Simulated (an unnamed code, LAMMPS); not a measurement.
# Liquid methanol at 298 K (180 atoms): cost and accuracy of settings, part 2 of 4

One fixed geometry of liquid methanol at 298 K (180 atoms) is solved on a ladder of settings. A setting counts as converged where the r.m.s. difference of forces stays under 1 % of the r.m.s. force.

unnamed code; Kohn-Sham DFT, PBE+D4, PAW (set soft_2), plane waves.

The cell: 30 C, 30 O and 120 H. The network of contacts between molecules at the start is that of the classical potential that made the cell. Only the Γ point is sampled, in a cell whose shortest periodic width is 13 Å.

So far. Step 4 (Accuracy high): Forces differ from the reference by 0.01 meV/Å r.m.s., 0.0012 % of their size, well within a tolerance of 1 %.

### 5. RPW86 exchange with PBE correlation+rVV10

The model changes to rPW86 exchange with PBE correlation+rVV10: the semilocal functional is swapped along with the treatment of dispersion, so the differences belong to both.

This step: Kohn-Sham DFT, rPW86 exchange with PBE correlation+rVV10, PAW (set soft_2), plane waves (unnamed code).

input.yaml

```yaml
crystal:
  lattice:
    - [12.63682, 0.0, 0.0]
    - [0.0, 12.63682, 0.0]
    - [0.0, 0.0, 12.63682]
  atoms:
    [... the 180 atom lines of step 3 ...]
kpoints:
  mp_grid: { grid: [1, 1, 1] }
hamiltonian:
  xc: { exchange: rpw86, correlation: pbe }
  dispersion: rvv10
scf:
  occupations: { method: fixed }
output:
  forces: true
  stress: true
  populations: true
  dos:
    method: { smearing: { sigma: 0.08 } }
    de: 0.1
    projected: { site_lists: { C: [C], H: [H], O: [O] } }
  eigenvalues: true
```

Started as:

```sh
dft run input.yaml --threads 4 --pin off --max-ram 8192MiB --backend cpu --events-out ev --progress --plain --runs-dir out
```

Numbers of over 12 decimals in the logs are rounded to 6 here.

Log:

```text
[...]
Crystal: 180 atoms, lattice volume = 2017.964 Å³
Basis set: ecut = 420 eV, 39223 PW (Γ), exchange–correlation on 192×192×192 points (8 copies of the dense FFT grid, shifted against one another)
Bands: 390, of which v1, the nominal top of the filled ones, is band 210 counted from 1 (209 counted from 0)
Symmetry: 1 space group operations
[...]
k-points: 1
[... 4 lines on functional and potentials left out ...]
rVV10 density: all electrons in the spheres
[...]
SCF iter   1: F=—  HF=-26713.394079 eV  |F-HF|=—  |Δ(HF+E_count)|=         —  Δρ=7.55e-3  dr2=8.41e-1  ethr=1.77e-3  ⟨swp⟩=5.0  Hψ=1357  notcnv=0  defer=177
[...]
SCF iter   9: F=—  HF=-26713.171101 eV  |F-HF|=—  |Δ(HF+E_count)|=   4.30e-6  Δρ=4.32e-6  dr2=3.22e-7  ethr=1.78e-10  ⟨swp⟩=2.0  Hψ=427  notcnv=0  defer=178
SCF iter  10: F=-26713.171102 eV  HF=-26713.171102 eV  |F-HF|=1.80e-7  |Δ(HF+E_count)|=   5.16e-7  Δρ=8.78e-7  dr2=2.16e-8  ethr=2.38e-11  ⟨swp⟩=16.0  Hψ=3227  notcnv=0
SCF 1 converged in 10 iterations: F = -26713.171102 eV  dr2 = 2.16e-8
[...]
SCF converged after 10 iterations
Free energy (F): -26713.171102 eV
[...]
Internal energy: -26713.171102 eV  (E = F + TS)
E sigma→0 (E₀):  -26713.171102 eV
Fermi energy:    -1.710696 eV
[...]
Σ components = -26713.171102   (vs F -26713.171102, Δ=0.00e0)
--- Forces (eV/Å), atoms counted from 1 ---
  atom   1  C      0.00357275    -0.65940624    -1.78452387
  atom   2  O     -0.84500334     2.85926711     0.46927908
  atom   3  H      0.02481832    -0.01536657     0.37773682
  atom   4  H     -0.07961942    -1.59176046    -0.07135238
[...]
atom 180  H      0.77655518     0.21681510    -0.89874332
  max |Σ_I F_I| component: 3.65e-4 eV/Å
--- Stress (GPa, compression-positive) ---
        2.218099      -0.081647       0.472451
       -0.081646       2.810009       0.090844
        0.472451       0.090845       1.821248
  P = ⅓ Tr σ = 2.2831 GPa (22.831 kbar)
--- Band table (eV) ---
[...]
--- Löwdin populations: 180 sites ---
  site symbol       q [e]
     0      C      4.1992
     1      O      6.5064
     2      H      0.8351
[...]
179      H      0.5970
  spilling = 0.014569 (of n_electrons = 420.000000)
```

It took 53 s on 4 threads of Arm Neoverse V2, shared host; peak memory 2.9 GiB.

Keys that differ from the reference: hamiltonian.dispersion = "rvv10", hamiltonian.xc removed, hamiltonian.xc.correlation = "pbe" and hamiltonian.xc.exchange = "rpw86".

Forces differ from the reference by 110 meV/Å r.m.s., 13 % of their size; the pressure by +0.18 GPa and the gap by -0.22 eV.

### 6. Cutoff 300 eV

The basis is cut, and this run measures the price in accuracy. It goes from 420 to 300 eV.

This step: Kohn-Sham DFT, PBE+D4, PAW (set soft_2), plane waves (unnamed code).

input.yaml, the sections that differ from step 5:

```yaml
hamiltonian:
  xc: pbe
  dispersion: d4
output:
  forces: true
  stress: true
  populations: true
  dos:
    method: { smearing: { sigma: 0.15 } }
    de: 0.1
    projected: { site_lists: { C: [C], H: [H], O: [O] } }
  eigenvalues: true
basis:
  ecutwfc: "300 eV"
# crystal, kpoints, scf: as in step 5
```

Log:

```text
Warning: basis.ecutwfc = 300 eV is below the records' recommended 420 eV, and the density's cutoff is lower with it unless basis.ecutrho_ratio is high enough to keep the records' density cutoff: compare with a run at a higher cutoff
[...]
Crystal: 180 atoms, lattice volume = 2017.964 Å³
Basis set: ecut = 300 eV, 23847 PW (Γ), exchange–correlation on 144×144×144 points (8 copies of the dense FFT grid, shifted against one another)
Bands: 390, of which v1, the nominal top of the filled ones, is band 210 counted from 1 (209 counted from 0)
Symmetry: 1 space group operations
[...]
k-points: 1
[...]
SCF iter   1: F=—  HF=-26441.793071 eV  |F-HF|=—  |Δ(HF+E_count)|=         —  Δρ=1.10e-2  dr2=7.85e-1  ethr=1.77e-3  ⟨swp⟩=5.0  Hψ=1358  notcnv=0  defer=177
[...]
SCF iter  10: F=-26441.796763 eV  HF=-26441.796763 eV  |F-HF|=8.75e-9  |Δ(HF+E_count)|=   4.48e-8  Δρ=8.89e-7  dr2=1.70e-8  ethr=2.38e-11  ⟨swp⟩=18.0  Hψ=3002  notcnv=0
SCF 1 converged in 10 iterations: F = -26441.796763 eV  dr2 = 1.70e-8
[...]
SCF converged after 10 iterations
Free energy (F): -26441.796763 eV
[...]
Internal energy: -26441.796763 eV  (E = F + TS)
E sigma→0 (E₀):  -26441.796763 eV
Fermi energy:    -1.576893 eV
[...]
--- Forces (eV/Å), atoms counted from 1 ---
  atom   1  C     -0.00996449    -0.47532935    -1.66237901
  atom   2  O     -0.88831390     2.85170201     0.45357203
  atom   3  H      0.12232532    -0.01889387     0.26032770
  atom   4  H     -0.05772670    -1.68073252     0.01854227
  atom   5  H      0.13862673    -0.23630212     0.50732073
  atom   6  H      0.50583026    -0.40525821     0.62149543
  atom   7  C     -1.20741492     0.42917126    -0.17717565
  atom   8  O     -1.25506883    -0.42022605    -1.06497979
  atom   9  H      0.85577077    -0.44473474    -0.53046417
  atom  10  H      0.62920087     0.71544073     0.19079005
  atom  11  H      1.56956461     0.14568435     0.50354401
  atom  12  H     -0.76089484     0.63534353     0.88331819
  atom  13  C      1.66635436    -0.65853754    -0.16493835
  atom  14  O     -0.99525966    -0.81052558    -0.65385692
[...]
atom 179  H      0.58678819     0.45647490    -0.92301555
  atom 180  H      0.69397725     0.12433456    -0.85656944
  max |Σ_I F_I| component: 6.74e-5 eV/Å
--- Stress (GPa, compression-positive) ---
        2.456627      -0.038783       0.553885
       -0.038783       3.047071       0.070641
        0.553885       0.070641       2.077049
  P = ⅓ Tr σ = 2.5269 GPa (25.269 kbar)
--- Band table (eV) ---
[...]
--- Löwdin populations: 180 sites ---
  site symbol       q [e]
     0      C      4.2148
     1      O      6.5183
     2      H      0.8305
[...]
179      H      0.5893
  spilling = 0.014353 (of n_electrons = 420.000000)
```

The job ended after 26 s (4 threads; peak memory 1.6 GiB).

The program notes that the cutoff lies under the one recommended for these potentials.

Forces differ from the reference by 83 meV/Å r.m.s., 10 % of their size, far over a tolerance of 1 %; the energy by +120 meV/atom, the pressure by +0.43 GPa and the gap by -0.020 eV. The setting is coarser than the default on purpose.

### 7. Spin polarised

Spin is switched on, but no starting moments are typed.

input.yaml, the sections that differ from step 6:

```yaml
scf:
  occupations: { method: fixed }
  lower_state_search: "off"
output:
  forces: true
  stress: true
  populations: true
  dos:
    method: { smearing: { sigma: 0.1 } }
    de: 0.1
    projected: { site_lists: { C: [C], H: [H], O: [O] } }
  eigenvalues: true
magnetization:
  spin_polarized: true
# crystal, kpoints, hamiltonian: as in step 6
# basis: removed
```

Log:

```text
[...]
Crystal: 180 atoms, lattice volume = 2017.964 Å³
Basis set: ecut = 420 eV, 39223 PW (Γ), exchange–correlation on 180×180×180 points (8 copies of the dense FFT grid, shifted against one another)
Bands: 390, of which v1, the nominal top of the filled ones, is band 210 counted from 1 (209 counted from 0)
Symmetry: 1 space group operations
[...]
k-points: 1
[...]
SCF iter   1: F=—  HF=-26545.319221 eV  |F-HF|=—  |Δ(HF+E_count)|=         —  Δρ=5.42e-2 (↑5.42e-2 ↓5.42e-2)  dr2=2.34e2  dr2_m=0.00e0  M=0.000 μB ∫|m|=0.000 μB  β_m=0.30  ethr=3.10e-3  ⟨swp⟩=4.0  Hψ=1346  notcnv=0  defer=178
[...]
spin=Collinear: Resta preconditioning applied to the charge; magnetization (m = ρ↑ − ρ↓) channel mixes plain (no charge-response kernel on spin).
SCF iter   2: F=—  HF=-26492.371225 eV  |F-HF|=—  |Δ(HF+E_count)|=    5.29e1  Δρ=3.38e-2 (↑3.38e-2 ↓3.38e-2)  dr2=8.08e1  dr2_m=0.00e0  M=0.000 μB ∫|m|=0.000 μB  β_m=0.50  ethr=3.10e-3  ⟨swp⟩=3.0  Hψ=639  notcnv=0  defer=176
SCF iter   3: F=—  HF=-26464.136536 eV  |F-HF|=—  |Δ(HF+E_count)|=    2.82e1  Δρ=7.68e-3 (↑7.68e-3 ↓7.68e-3)  dr2=3.29e0  dr2_m=0.00e0  M=0.000 μB ∫|m|=0.000 μB  β_m=0.60  ethr=3.10e-3  ⟨swp⟩=3.0  Hψ=647  notcnv=0  defer=177
[...]
SCF iter  11: F=—  HF=-26463.368838 eV  |F-HF|=—  |Δ(HF+E_count)|=   5.92e-7  Δρ=1.25e-6 (↑1.25e-6 ↓1.25e-6)  dr2=1.29e-7  dr2_m=0.00e0  M=0.000 μB ∫|m|=0.000 μB  β_m=0.70  ethr=2.38e-10  ⟨swp⟩=2.0  Hψ=427  notcnv=0  defer=178
SCF iter  12: F=-26463.368838 eV  HF=-26463.368838 eV  |F-HF|=1.23e-8  |Δ(HF+E_count)|=   6.81e-8  Δρ=3.90e-7 (↑3.90e-7 ↓3.90e-7)  dr2=1.53e-8  dr2_m=0.00e0  M=0.000 μB ∫|m|=0.000 μB  ethr=2.38e-11  ⟨swp⟩=18.0  Hψ=3057  notcnv=0
SCF 1 converged in 12 iterations: F = -26463.368838 eV  dr2 = 1.53e-8
[...]
SCF converged after 12 iterations
Magnetization: 0.0000 μB (210.0000 up, 210.0000 down)
Absolute magnetization: 0.0000 μB (∫|ρ↑−ρ↓|)
[...]
Per-site moments (μB) at R_I (Å): [(0.0, 0.438418), (0.0, 0.412888), (0.0, 0.460730), (0.0, 0.438418), (0.0, 0.459921), (0.0, 0.412888), (0.0, 0.440593), (0.0, 0.394586), [...]
Free energy (F): -26463.368838 eV
[...]
Internal energy: -26463.368838 eV  (E = F + TS)
E sigma→0 (E₀):  -26463.368838 eV
Fermi energy:    -1.585465 eV
[...]
Σ components = -26463.368838   (vs F -26463.368838, Δ=0.00e0)
--- Forces (eV/Å), atoms counted from 1 ---
  atom   1  C      0.01275254    -0.35119622    -1.58940029
  atom   2  O     -0.91160509     2.66610554     0.27939834
  atom   3  H      0.03875635    -0.02018054     0.35813163
  atom   4  H     -0.07315299    -1.62235362    -0.04069289
[...]
atom 180  H      0.72695624     0.18363148    -0.88476098
  max |Σ_I F_I| component: 1.11e-4 eV/Å
--- Stress (GPa, compression-positive) ---
        2.004982      -0.020012       0.551390
       -0.020011       2.614337       0.094233
        0.551390       0.094233       1.675542
  P = ⅓ Tr σ = 2.0983 GPa (20.983 kbar)
--- Band table (eV) ---
[...]
--- Löwdin populations: 180 sites ---
  site symbol       q [e]    m [muB]
     0      C      4.2158     0.0000
     1      O      6.5081     0.0000
     2      H      0.8310     0.0000
[...]
179      H      0.5938     0.0000
  spilling = 0.014585 (of n_electrons = 420.000000)
```

Elapsed: 43 s, on 4 threads; peak memory 2.9 GiB; 2.8 min of CPU time.

The program notes that spin was on with no starting moments.

Keys that differ from the reference: magnetization.spin_polarized = true and scf.lower_state_search = "off".

Forces differ from the reference by 0.014 meV/Å r.m.s., 0.0017 % of their size. The run ended on the unpolarised solution; from a start without moments that doesn't show that none is preferred.

The run gave:

* free energy: -26463.3688 eV
* free energy per atom: -147.0187 eV/atom
* SCF cycles: 12
* pressure: 2.098 GPa
* r.m.s. force component: 0.824 eV/Å
* longest force: 5.054 eV/Å
* Fermi energy: -1.585 eV
* gap (highest filled to lowest empty level): 3.958 eV
* spilling of the projection: 0.01459

Length of the force by element:

```
element  coordination  atoms  mean length of the force (eV/Å)  spread   least  most
      C           all     30                             1.89    0.96   0.461  5.05
      H           all    120                             1.01   0.553  0.0806  3.21
      O           all     30                             1.43   0.611   0.525  2.88
```

Löwdin charges by element (they lack the spilled electrons, 0.034 e an atom on average):

| element | coordination | atoms | mean charge (e) | spread | least | most |
| --- | --- | --- | --- | --- | --- | --- |
| C | all | 30 | -0.221 | 0.016 | -0.255 | -0.195 |
| H | all | 120 | 0.237 | 0.0901 | 0.142 | 0.418 |
| O | all | 30 | -0.524 | 0.0176 | -0.568 | -0.490 |

Density of states as counts of states in windows of 1 eV (from the Fermi level), total and the larger projections:

```csv
from (eV),to (eV),total up,total down,O p,C p,H s
-10,-9,0.0,0.0,0.0,0.0,0.0
-9,-8,4.7,4.7,4.5,2.1,2.0
-8,-7,15.2,15.2,13.8,8.1,6.5
-7,-6,12.8,12.8,10.2,8.7,5.6
-6,-5,38.7,38.7,21.1,36.2,18.0
-5,-4,17.9,17.9,11.3,15.7,7.7
-4,-3,12.6,12.6,9.7,7.2,6.7
-3,-2,15.0,15.0,15.0,6.1,6.8
-2,-1,18.3,18.3,26.8,3.2,5.5
-1,0,13.7,13.7,21.4,1.9,3.7
0,1,1.1,1.1,1.9,0.1,0.2
1,3,0.0,0.0,0.0,0.0,0.0
3,4,0.5,0.5,0.0,0.1,0.4
4,5,6.9,6.9,0.3,1.8,5.4
```

With fixed occupations the program's Fermi level is the highest filled level; weight inside the gap is the broadening of levels at its edges.

Between -22 and -10 eV lie 120 more states.

The levels nearest the highest filled one (over half full), pooled over k-points and spins:

```
level less the highest filled one (eV)  occupation
                                -0.410           1
                                -0.410           1
                               -0.0686           1
                               -0.0686           1
                                     0           1
                                     0           1
                                  3.96           0
                                  3.96           0
                                  4.41           0
                                  4.41           0
                                  4.48           0
                                  4.48           0
```

### 8. Support functions high

The cell is solved in localised support functions.

This step: Kohn-Sham DFT, PBE+D4, PAW (set soft_2), localised support functions (high) (unnamed code).

Edit input.yaml of step 7 so:

```diff
@@ -14,3 +14,4 @@
   occupations: { method: fixed }
-  lower_state_search: "off"
+  eigensolver: { kind: { support_functions: { accuracy: high } } }
+  max_iter: 150
 output:
@@ -24,3 +25 @@
   eigenvalues: true
-magnetization:
-  spin_polarized: true
```

Log:

```text
Warning: scf.eigensolver.kind.support_functions: disabling space-group detection — the functions' gradient is summed over unrotated k-points, so no spatial operation reduces the k-mesh or symmetrises the density; time reversal is kept, so that k and −k are solved as one point where they differ and the mesh holds both, and exact exchange and, on two spinor components, a DFT+U term hold to it where the run has them: [...]
Warning: basis.ecutwfc = 631 eV, auto-derived: no grid that the accuracy of the support functions lays serves the files at the lower one that their records recommend; a deck with other species or settings can derive another value
settings of this run that can trade accuracy for cost: scf.eigensolver.kind.support_functions [...]
Engine: dft, aarch64-unknown-linux-gnu
Pseudopotentials: kind: paw
Pseudopotential: C, paw, valence charge 4, recommended cutoff 420 eV (normal), C.paw
Pseudopotential: O, paw, valence charge 6, recommended cutoff 420 eV (normal), O.paw
Pseudopotential: H, paw, valence charge 1, recommended cutoff 420 eV (normal), H.paw
[... 5 lines on functional and potentials left out ...]
Error: memory limit exceeded: the `scf loop` phase needs 12.50 GiB against the run's memory maximum of 8.00 GiB; largest carriers: support functions 8.45 GiB, kept support functions 1.47 GiB, density mixer 0.91 GiB, ion tables 0.48 GiB, unmodelled-tail allowance 0.36 GiB; [...]
with nothing else changed it takes a maximum of at least 12.51 GiB, with nothing to spare, and 13.76 GiB leaves up to a tenth: --max-ram 13.76GiB where that set the maximum, else more of the term that did, and with no share typed, where 13.76 GiB is over 0.88 of the host's memory or its container's limit, [...]
```

Wall time 6.7 s (4 threads); peak memory 0.77 GiB.

The run ended with an error.

The program's message: “Error: memory limit exceeded: the `scf loop` phase needs 12.50 GiB against the run's memory maximum of 8.00 GiB; largest carriers: support functions 8.45 GiB, kept support functions 1.47 GiB, density …”

The refusal is over memory: the job needs 12.50 GiB where 8.00 GiB were allowed.

### 9. Support functions high

After the refusal for memory the run is tried again with basis.xc_grid typed, in the hope of saving memory. Against the reference, the basis becomes support functions and the exchange-correlation grid changes.

Edit input.yaml of step 8 so:

```diff
@@ -25 +25,3 @@
   eigenvalues: true
+basis:
+  xc_grid: 1
```

Log:

```text
Warning: scf.eigensolver.kind.support_functions: disabling space-group detection — the functions' gradient is summed over unrotated k-points, so no spatial operation reduces the k-mesh or symmetrises the density; time reversal is kept, so that k and −k are solved as one point where they differ and the mesh holds both, and exact exchange and, on two spinor components, a DFT+U term hold to it where the run has them: [...]
Warning: basis.ecutwfc = 631 eV, auto-derived: no grid that the accuracy of the support functions lays serves the files at the lower one that their records recommend; a deck with other species or settings can derive another value
Warning: support functions under the default level of basis.xc_grid: at basis.xc_grid: 1 exchange and correlation are summed on fewer points, where forces can miss the bounds of the functions' level; take no difference of energies between a run at 1 and one at another level, and run at basis.xc_grid: [...]
settings of this run that can trade accuracy for cost: scf.eigensolver.kind.support_functions [...]
Engine: dft, aarch64-unknown-linux-gnu
Pseudopotentials: kind: paw
Pseudopotential: C, paw, valence charge 4, recommended cutoff 420 eV (normal), C.paw
Pseudopotential: O, paw, valence charge 6, recommended cutoff 420 eV (normal), O.paw
Pseudopotential: H, paw, valence charge 1, recommended cutoff 420 eV (normal), H.paw
[... 5 lines on functional and potentials left out ...]
Error: memory limit exceeded: the `scf loop` phase needs 12.45 GiB against the run's memory maximum of 8.00 GiB; largest carriers: support functions 8.45 GiB, kept support functions 1.47 GiB, density mixer 0.91 GiB, iteration grids 0.50 GiB, unmodelled-tail allowance 0.36 GiB; [...]
with nothing else changed it takes a maximum of at least 12.45 GiB, with nothing to spare, and 13.70 GiB leaves up to a tenth: --max-ram 13.70GiB where that set the maximum, else more of the term that did, and with no share typed, where 13.70 GiB is over 0.88 of the host's memory or its container's limit, [...]
```

The job ended after 6.8 s (4 threads; peak memory 0.77 GiB).

The run ended with an error.

The program's message: “Error: memory limit exceeded: the `scf loop` phase needs 12.45 GiB against the run's memory maximum of 8.00 GiB; largest carriers: support functions 8.45 GiB, kept support functions 1.47 GiB, density …”

The refusal is over memory: the job needs 12.45 GiB where 8.00 GiB were allowed.

(Continued in part 3 of 4.)

[Logs are printed without paths, hosts, clocks, repeated set-up lines and the standing remarks that a program may print on its own settings, such as how far it seeks lower states.]

[Hosts, paths, dates, database ids (printed as entryN), source tags and the programs' standing remarks are cut or masked in the printed files.]
